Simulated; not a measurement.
**BN (F-43m):Ca_B-H (0), local modes and isotope shifts**

Aim: the vibrational modes that Ca_B-H brings to BN (F-43m) at charge 0. Model: a cell of 216 host atoms with 1 Ca put on a site of the host and 1 H added, relaxed beforehand.

Program: an electronic-structure code. Level of theory: plane-wave PAW DFT, LDA; finite-displacement force constants among the atoms nearest to a defect, the others at rest. Results are calculated unless marked as measured.

## Step 1: Set-up

The cell holds 217 atoms: 107 B, 108 N, 1 Ca and 1 H. Cell: a = 10.742 Å, b = 10.742 Å, c = 10.742 Å, α = 90.0°, β = 90.0°, γ = 90.0°. It derives from BN (space group F-43m). Nearest the centre at fractional (0.500, 0.500, 0.667): Ca116 at 0.13 Å, N119 at 1.91 Å, N112 at 1.91 Å, N118 at 1.91 Å, N109 at 2.07 Å, B185 at 2.59 Å, B178 at 2.59 Å, B115 at 2.59 Å.

The cell's shortest repeat is 10.7 Å.

## Step 2: Vibrational modes, charge 0

Forces under small displacements give the force constants. A mode that lives on the defect needs only the atoms around it, at up to six displacements each.

The 5 atoms nearest to the defect's light atom are displaced in turn, the others stay at rest.

Input file phon.q0/input.yaml:

```yaml
crystal:
  lattice:
    - [10.7416844, 0.0, 0.0]
    - [0.0, 0.0, -10.7416844]
    - [0.0, 10.7416844, 0.0]
  atoms:
    - { symbol: B, position: [-0.00010906667, 0.00019858485, 0.00043641161] }
    - { symbol: B, position: [-0.00012266999, 0.16673700542, 0.16674460102] }
    - { symbol: B, position: [0.16642940206, 0.00018498596, 0.16674462351] }
    - { symbol: B, position: [0.16649216398, 0.16679978442, 0.00026798054] }
    - { symbol: "N", position: [0.08314364566, 0.08345131252, 0.25001090303] }
    - { symbol: "N", position: [0.08323801394, 0.24996478894, 0.08340792999] }
    - { symbol: "N", position: [0.2496571548, 0.083545655, 0.08340782318] }
    - { symbol: "N", position: [0.24900552183, 0.24931316311, 0.24862443965] }
    - { symbol: B, position: [-0.00012268197, 0.00018498246, 0.3332966841] }
    - { symbol: B, position: [-0.00104198802, 0.16609759381, 0.50003729694] }
    - { symbol: B, position: [0.16579006302, -0.00073423286, 0.50003731457] }
    - { symbol: B, position: [0.16595254352, 0.16626017524, 0.33281975799] }
    - { symbol: "N", position: [0.08163255022, 0.08194024779, 0.58336990111] }
    - { symbol: "N", position: [0.08175719601, 0.24931327952, 0.41587278274] }
    - { symbol: "N", position: [0.24900559382, 0.08206501948, 0.41587281961] }
    - { symbol: "N", position: [0.24313638102, 0.24344408719, 0.58466292879] }
    - { symbol: B, position: [-0.00049033271, -0.00018261222, 0.66709833502] }
    - { symbol: B, position: [-0.00012049568, 0.16636080918, 0.8342759636] }
    - { symbol: B, position: [0.16605319672, 0.00018718806, 0.8342758838] }
    - { symbol: B, position: [0.16278083845, 0.16308880876, 0.66772885625] }
    - { symbol: "N", position: [0.08326554003, 0.08357310641, 0.91730768364] }
    - { symbol: "N", position: [0.08259459369, 0.24969314726, 0.75077911802] }
    - { symbol: "N", position: [0.24938550614, 0.08290239741, 0.75077901833] }
    - { symbol: "N", position: [0.2500120343, 0.25031968234, 0.9170009047] }
    - { symbol: B, position: [6.411585e-05, 0.33333294845, 0.00061675133] }
    - { symbol: B, position: [-0.00049041033, 0.50053860163, 0.16637695203] }
    - { symbol: B, position: [0.16578998836, 0.33347759279, 0.16582507336] }
    - { symbol: B, position: [0.16469645639, 0.50087929559, 0.00205537232] }
    - { symbol: "N", position: [0.08163253339, 0.41681010207, 0.24849983588] }
    - { symbol: "N", position: [0.08222126799, 0.58399783382, 0.08445032135] }
    - { symbol: "N", position: [0.24954888595, 0.41690776154, 0.08373362703] }
    - { symbol: "N", position: [0.24938541064, 0.58421938543, 0.24946177748] }
    - { symbol: B, position: [-0.00104214874, 0.333477568, 0.33265731829] }
    - { symbol: B, position: [-0.00072568604, 0.50085975935, 0.49983227483] }
    - { symbol: B, position: [0.1605838652, 0.3324580138, 0.4990178323] }
    - { symbol: B, position: [0.16278067196, 0.50116963232, 0.32964788383] }
    - { symbol: "N", position: [0.08235095981, 0.41685271374, 0.58341235447] }
    - { symbol: "N", position: [0.08259447325, 0.58421931845, 0.41625272273] }
    - { symbol: "N", position: [0.2431362212, 0.41810339038, 0.41000374196] }
    - { symbol: "N", position: [0.24981638093, 0.58370456816, 0.5839460089] }
    - { symbol: B, position: [-0.00072560488, 0.33327250202, 0.66741962768] }
    - { symbol: B, position: [-9.222507e-05, 0.50039528696, 0.83392638867] }
    - { symbol: B, position: [0.1660483262, 0.3334765499, 0.83440183638] }
    - { symbol: B, position: [0.16608999756, 0.50044585126, 0.66700557425] }
    - { symbol: "N", position: [0.08296907222, 0.41681736039, 0.9173669251] }
    - { symbol: "N", position: [0.08327818791, 0.58383632122, 0.75039610941] }
    - { symbol: "N", position: [0.24981672457, 0.4173864464, 0.75026382829] }
    - { symbol: "N", position: [0.2453809659, 0.58445610715, 0.92165344068] }
    - { symbol: B, position: [-0.00038958911, 0.66741226481, 0.00052301699] }
    - { symbol: B, position: [-0.00010918138, 0.83387667063, 0.16675816783] }
    - { symbol: B, position: [0.16605299606, 0.66771619302, 0.16674660905] }
    - { symbol: B, position: [0.16613867007, 0.83412644127, 0.00068602922] }
    - { symbol: "N", position: [0.08326538574, 0.75074798524, 0.25013271029] }
    - { symbol: "N", position: [0.08307818525, 0.91722822612, 0.08378783886] }
    - { symbol: "N", position: [0.24916532533, 0.75127074572, 0.08441771452] }
    - { symbol: "N", position: [0.24965713842, 0.91684832724, 0.25010523456] }
    - { symbol: B, position: [-0.00012073455, 0.66771619215, 0.3329203377] }
    - { symbol: B, position: [6.394575e-05, 0.83405714177, 0.49989271271] }
    - { symbol: B, position: [0.16604782198, 0.66784251943, 0.50003598577] }
    - { symbol: B, position: [0.16649200762, 0.83370843764, 0.33335937652] }
    - { symbol: "N", position: [0.0829688476, 0.75080737205, 0.58337713282] }
    - { symbol: "N", position: [0.08323794414, 0.91684831591, 0.41652444712] }
    - { symbol: "N", position: [0.25001186541, 0.75044140112, 0.41687924997] }
    - { symbol: "N", position: [0.24954894081, 0.91717424842, 0.58346754986] }
    - { symbol: B, position: [-9.232304e-05, 0.66736660968, 0.66695510965] }
    - { symbol: B, position: [-0.00038950453, 0.83396336167, 0.83397204467] }
    - { symbol: B, position: [0.16501402941, 0.66833573652, 0.83489550561] }
    - { symbol: B, position: [0.16469664417, 0.83549576237, 0.66743907965] }
    - { symbol: "N", position: [0.08240170037, 0.75113548124, 0.91769513502] }
    - { symbol: "N", position: [0.08222138856, 0.91789068464, 0.7505576356] }
    - { symbol: "N", position: [0.24538122069, 0.75509359176, 0.75101601785] }
    - { symbol: "N", position: [0.24916542434, 0.91785820476, 0.91783037135] }
    - { symbol: B, position: [0.33302556257, 0.00037177239, 0.00061669136] }
    - { symbol: B, position: [0.33317008923, 0.16609754757, 0.16582520402] }
    - { symbol: B, position: [0.50023110122, -0.00018261336, 0.16637696103] }
    - { symbol: B, position: [0.50057189771, 0.16500429199, 0.00205539214] }
    - { symbol: "N", position: [0.41650264201, 0.08194028015, 0.24849987951] }
    - { symbol: "N", position: [0.41660019538, 0.24985652051, 0.08373376463] }
    - { symbol: "N", position: [0.58369045637, 0.08252903017, 0.08445032] }
    - { symbol: "N", position: [0.58391192997, 0.24969317865, 0.24946189974] }
    - { symbol: B, position: [0.3331699916, -0.00073429103, 0.33265737963] }
    - { symbol: B, position: [0.33215052302, 0.1608922679, 0.49901762559] }
    - { symbol: B, position: [0.50055215664, -0.00041783675, 0.49983225244] }
    - { symbol: B, position: [0.50086181483, 0.16308873236, 0.32964809467] }
    - { symbol: "N", position: [0.41654515034, 0.08265889163, 0.5834124072] }
    - { symbol: "N", position: [0.41779578291, 0.243443936, 0.41000381126] }
    - { symbol: "N", position: [0.58391174158, 0.08290235377, 0.41625281576] }
    - { symbol: "N", position: [0.58339688976, 0.25012434556, 0.58394610371] }
    - { symbol: B, position: [0.33296497073, -0.0004178102, 0.66741951979] }
    - { symbol: B, position: [0.33316897135, 0.16635610337, 0.8344018012] }
    - { symbol: B, position: [0.50008786433, 0.00021529127, 0.83392633681] }
    - { symbol: B, position: [0.50013845617, 0.16639786802, 0.66700573978] }
    - { symbol: "N", position: [0.416509914, 0.08327675668, 0.91736687651] }
    - { symbol: "N", position: [0.41707876962, 0.25012469222, 0.75026388472] }
    - { symbol: "N", position: [0.58352889365, 0.08358577281, 0.750396233] }
    - { symbol: "N", position: [0.58414857515, 0.2456887914, 0.9216534128] }
    - { symbol: B, position: [0.33362286249, 0.33393041844, 0.00016687107] }
    - { symbol: B, position: [0.33296490046, 0.50085975907, 0.16614148949] }
    - { symbol: B, position: [0.50055233137, 0.3332724574, 0.16614162193] }
    - { symbol: B, position: [0.50040876191, 0.50071625305, 0.00036376734] }
    - { symbol: "N", position: [0.4165450495, 0.4168526024, 0.24921819979] }
    - { symbol: "N", position: [0.41645138339, 0.5841357532, 0.08384305683] }
    - { symbol: "N", position: [0.58382812795, 0.41675904502, 0.08384326867] }
    - { symbol: "N", position: [0.58352866182, 0.58383621099, 0.25014558177] }
    - { symbol: B, position: [0.33215068735, 0.33245785362, 0.32745090688] }
    - { symbol: B, position: [0.32584514045, 0.50328863679, 0.49271267159] }
    - { symbol: B, position: [0.5029799237, 0.32615272829, 0.49271310047] }
    - { symbol: B, position: [0.50013818198, 0.50044567472, 0.33295737808] }
    - { symbol: "N", position: [0.388604925, 0.38891195073, 0.55547298259] }
    - { symbol: "N", position: [0.41707853891, 0.58370453031, 0.41668386501] }
    - { symbol: "N", position: [0.58339680619, 0.41738626784, 0.41668396599] }
    - { symbol: "N", position: [0.60297853336, 0.60328518085, 0.56543765989] }
    - { symbol: B, position: [0.32584552939, 0.32615295496, 0.66984614593] }
    - { symbol: B, position: [0.33023171546, 0.50529093529, 0.83857409364] }
    - { symbol: B, position: [0.50498324155, 0.33053945412, 0.83857410728] }
    - { symbol: Ca, position: [0.49306356657, 0.49337208695, 0.65993219464] }
    - { symbol: "N", position: [0.4172903531, 0.41759791979, 0.91746909307] }
    - { symbol: "N", position: [0.39856964097, 0.60328588308, 0.76984608476] }
    - { symbol: "N", position: [0.60297860514, 0.39887768705, 0.76984549907] }
    - { symbol: "N", position: [0.58329865099, 0.583605847, 0.91754851744] }
    - { symbol: B, position: [0.33233370957, 0.66856613267, 0.0019250856] }
    - { symbol: B, position: [0.33302542909, 0.83405716491, 0.16693122504] }
    - { symbol: B, position: [0.50008778652, 0.6673665426, 0.1667749528] }
    - { symbol: B, position: [0.49981040729, 0.83551852615, 0.00207814607] }
    - { symbol: "N", position: [0.41650983753, 0.75080733214, 0.24983614642] }
    - { symbol: "N", position: [0.41648235973, 0.91789706243, 0.08445654865] }
    - { symbol: "N", position: [0.58359381291, 0.75075981468, 0.08400047797] }
    - { symbol: "N", position: [0.58369034539, 0.91789059837, 0.24908872476] }
    - { symbol: B, position: [0.33316868096, 0.66784257384, 0.33291520568] }
    - { symbol: B, position: [0.33362281491, 0.83360729828, 0.50049024764] }
    - { symbol: B, position: [0.50498324275, 0.67201398298, 0.49709951302] }
    - { symbol: B, position: [0.50057176711, 0.83549562384, 0.33156406371] }
    - { symbol: "N", position: [0.41729035612, 0.75090898093, 0.58415775176] }
    - { symbol: "N", position: [0.41660016906, 0.91717412978, 0.41641632273] }
    - { symbol: "N", position: [0.58414863815, 0.75509340756, 0.41224872893] }
    - { symbol: "N", position: [0.58382805516, 0.91728352344, 0.58331878911] }
    - { symbol: B, position: [0.33023185661, 0.67201423336, 0.67185060671] }
    - { symbol: B, position: [0.33233383605, 0.83536547784, 0.83512587666] }
    - { symbol: B, position: [0.49703390969, 0.67108955432, 0.83764943975] }
    - { symbol: B, position: [0.50040879077, 0.83380411087, 0.66727613357] }
    - { symbol: "N", position: [0.41624751599, 0.75515111903, 0.92171087558] }
    - { symbol: "N", position: [0.41645144813, 0.91728351397, 0.75069543617] }
    - { symbol: "N", position: [0.58329852675, 0.75098855433, 0.75016569706] }
    - { symbol: "N", position: [0.58359389147, 0.9174408046, 0.91731954946] }
    - { symbol: B, position: [0.66710484922, -8.184813e-05, 0.00052300598] }
    - { symbol: B, position: [0.66740874812, 0.16636075277, 0.16674676567] }
    - { symbol: B, position: [0.83356912993, 0.00019859607, 0.16675820037] }
    - { symbol: B, position: [0.83381891421, 0.1664462363, 0.00068614324] }
    - { symbol: "N", position: [0.75044042231, 0.08357311484, 0.25013278656] }
    - { symbol: "N", position: [0.75096326545, 0.24947288898, 0.08441794101] }
    - { symbol: "N", position: [0.91692061951, 0.08338584456, 0.0837878715] }
    - { symbol: "N", position: [0.91654067597, 0.24996480309, 0.25010528882] }
    - { symbol: B, position: [0.66740861583, 0.00018713783, 0.33292044294] }
    - { symbol: B, position: [0.66753470852, 0.16635586796, 0.50003626681] }
    - { symbol: B, position: [0.83374942147, 0.00037171948, 0.49989280469] }
    - { symbol: B, position: [0.83340073937, 0.16679971495, 0.33335942062] }
    - { symbol: "N", position: [0.75049971075, 0.08327660824, 0.58337720738] }
    - { symbol: "N", position: [0.75013373668, 0.25031960373, 0.41687932064] }
    - { symbol: "N", position: [0.91654058748, 0.08354563042, 0.41652442907] }
    - { symbol: "N", position: [0.91686660909, 0.24985649412, 0.58346749319] }
    - { symbol: B, position: [0.66705906734, 0.00021526243, 0.66695514029] }
    - { symbol: B, position: [0.66802824614, 0.16532169318, 0.83489550172] }
    - { symbol: B, position: [0.83365573906, -8.185561e-05, 0.83397210309] }
    - { symbol: B, position: [0.83518820069, 0.16500421098, 0.66743916024] }
    - { symbol: "N", position: [0.75082799493, 0.08270936634, 0.91769525037] }
    - { symbol: "N", position: [0.75478621616, 0.24568864938, 0.75101590053] }
    - { symbol: "N", position: [0.91758311695, 0.08252896983, 0.75055771463] }
    - { symbol: "N", position: [0.91755066874, 0.24947286922, 0.91783052775] }
    - { symbol: B, position: [0.66825864757, 0.33264121417, 0.00192532598] }
    - { symbol: B, position: [0.66705902114, 0.50039529871, 0.1667750978] }
    - { symbol: B, position: [0.83374952929, 0.33333296877, 0.16693136583] }
    - { symbol: B, position: [0.83521089624, 0.50011768195, 0.00207824289] }
    - { symbol: "N", position: [0.75049975863, 0.41681740744, 0.24983631539] }
    - { symbol: "N", position: [0.75045219416, 0.58390129952, 0.08400055484] }
    - { symbol: "N", position: [0.91758942301, 0.41678981864, 0.08445669481] }
    - { symbol: "N", position: [0.91758293943, 0.58399785226, 0.24908861919] }
    - { symbol: B, position: [0.66753483145, 0.33347656498, 0.33291555253] }
    - { symbol: B, position: [0.6717066908, 0.50529066686, 0.49709943881] }
    - { symbol: B, position: [0.83329972091, 0.33393033632, 0.50049019025] }
    - { symbol: B, position: [0.83518807744, 0.50087928901, 0.33156387548] }
    - { symbol: "N", position: [0.75060198061, 0.41759780987, 0.58415766245] }
    - { symbol: "N", position: [0.75478606151, 0.58445605083, 0.41224844019] }
    - { symbol: "N", position: [0.91686637114, 0.41690774896, 0.41641621534] }
    - { symbol: "N", position: [0.9169758545, 0.58413577108, 0.58331870183] }
    - { symbol: B, position: [0.67170697572, 0.33053945672, 0.6718503867] }
    - { symbol: B, position: [0.67078264258, 0.49734105481, 0.83764989335] }
    - { symbol: B, position: [0.83505799608, 0.33264116764, 0.83512593657] }
    - { symbol: B, position: [0.83349659695, 0.50071630711, 0.66727618851] }
    - { symbol: "N", position: [0.75484379899, 0.4165546979, 0.92171115978] }
    - { symbol: "N", position: [0.75068140866, 0.58360604718, 0.75016603142] }
    - { symbol: "N", position: [0.91697599989, 0.41675900999, 0.75069549348] }
    - { symbol: "N", position: [0.91713325356, 0.58390132877, 0.9173196043] }
    - { symbol: B, position: [0.66667740865, 0.66698493758, 0.00023594701] }
    - { symbol: B, position: [0.66710470573, 0.83396329651, 0.16647780922] }
    - { symbol: B, position: [0.83365560423, 0.66741223, 0.16647777436] }
    - { symbol: B, position: [0.83330622724, 0.83361386655, 0.00017356848] }
    - { symbol: "N", position: [0.75082773647, 0.75113537506, 0.24926906464] }
    - { symbol: "N", position: [0.75036657606, 0.91695762102, 0.08351731297] }
    - { symbol: "N", position: [0.91664989945, 0.75067411659, 0.08351725595] }
    - { symbol: "N", position: [0.916920552, 0.91722821421, 0.24994546885] }
    - { symbol: B, position: [0.6680281026, 0.66833559538, 0.33188144459] }
    - { symbol: B, position: [0.66825854213, 0.83536549031, 0.49920113151] }
    - { symbol: B, position: [0.83505782786, 0.66856610493, 0.49920101036] }
    - { symbol: B, position: [0.83381870364, 0.83412639338, 0.3330059728] }
    - { symbol: "N", position: [0.75484362181, 0.75515115266, 0.58311475864] }
    - { symbol: "N", position: [0.75096308021, 0.91785819449, 0.41603272617] }
    - { symbol: "N", position: [0.91755044181, 0.75127074201, 0.41603261475] }
    - { symbol: "N", position: [0.91758932414, 0.91789703006, 0.58334966007] }
    - { symbol: B, position: [0.67078246724, 0.6710897641, 0.66390116555] }
    - { symbol: B, position: [0.66667749026, 0.83367613827, 0.83354476825] }
    - { symbol: B, position: [0.83336874508, 0.66698493715, 0.8335447645] }
    - { symbol: B, position: [0.83521089423, 0.83551853404, 0.66667769367] }
    - { symbol: "N", position: [0.75007057046, 0.75037805121, 0.91693784311] }
    - { symbol: "N", position: [0.75045230096, 0.91744076688, 0.75046116558] }
    - { symbol: "N", position: [0.91713322224, 0.75075985481, 0.75046114224] }
    - { symbol: "N", position: [0.91665002987, 0.91695762128, 0.91723384513] }
    - { symbol: H, position: [0.33554384163, 0.33585988756, 0.50240633567] }
  host:
    repeats: [3, 3, 3]
    atoms:
      - { symbol: B, position: [0.0, 0.0, 0.0] }
      - { symbol: B, position: [0.0, 0.5, 0.5] }
      # ... 6 more atoms of the perfect host
basis:
  ecutwfc: 420
  xc_grid: 2
hamiltonian:
  xc: lda
kpoints:
  mp_grid: { grid: [1, 1, 1] }
scf:
  occupations: { method: fermi_dirac, width: 0.01 }
  max_iter: 80
output: {}
checkpoint:
  read: "../q0.relax_smeared.run"
  write: "../phon.q0.run"
  compress: false
  write_wavefunctions: false
  write_every: 100000
phonons:
  supercell: [1, 1, 1]
  displaced_sites: [15, 38, 85, 108, 216]
```

Command:

```console
dft run input.yaml --threads 8 --pin off --max-ram 14131MiB --backend cpu --events-out ev --progress --plain --runs-dir out
```

Numbers of over 12 decimals in the logs are rounded to 6 here.

What it wrote:

```text
[... repeated set-up lines and file paths are left out, and long positions are rounded to six places ...]
Warning: the atoms were moved onto the symmetric positions of the space group found under crystal.symmetry.tolerance 1.0e-5 (fractional; [...]
Warning: checkpoint.read: the run can stay near the saved state's solution: 3 site(s) moved relative to the saved geometry (max |Δs| = 7.200e-6 fractional); [...]
Engine: dft, aarch64-unknown-linux-gnu
[...]
unstable modes among the named sites: 0
  frequencies as built, with no sum rule (cm⁻¹): 760.62 760.62 768.09 795.88 795.88 813.18 813.18 830.59 844.09 981.30 981.30 1100.29 1313.41 1313.41 3670.77
  zero-point energy: 1.025514 eV/cell   skipped modes (ω ≤ 0): 0
  not written: the harmonic force-constant file, the file of eigenvectors (these modes' are written with the force constants), the density of states and the dispersion, which are of every site
[key lines of the parts left out:]
SCF converged after 5 iterations
Free energy (F): -58485.096776 eV
Fermi energy:    13.934872 eV
```

Elapsed: 88 s, on 8 threads of Arm Neoverse V2, shared host; peak memory 2.3 GiB; 11 min of CPU time.

(Continued in part 2 of 2.)

[Logs are printed without paths, hosts, clocks, repeated set-up lines and the standing remarks that a program may print on its own settings, such as how far it seeks lower states.]

[Hosts, paths, dates, database ids (printed as entryN), source tags and the programs' standing remarks are cut or masked in the printed files.]

[For some hosts the program warned that the k-mesh of the response run may be too coarse for force constants and the static dielectric constant; such warnings are not shown here.]
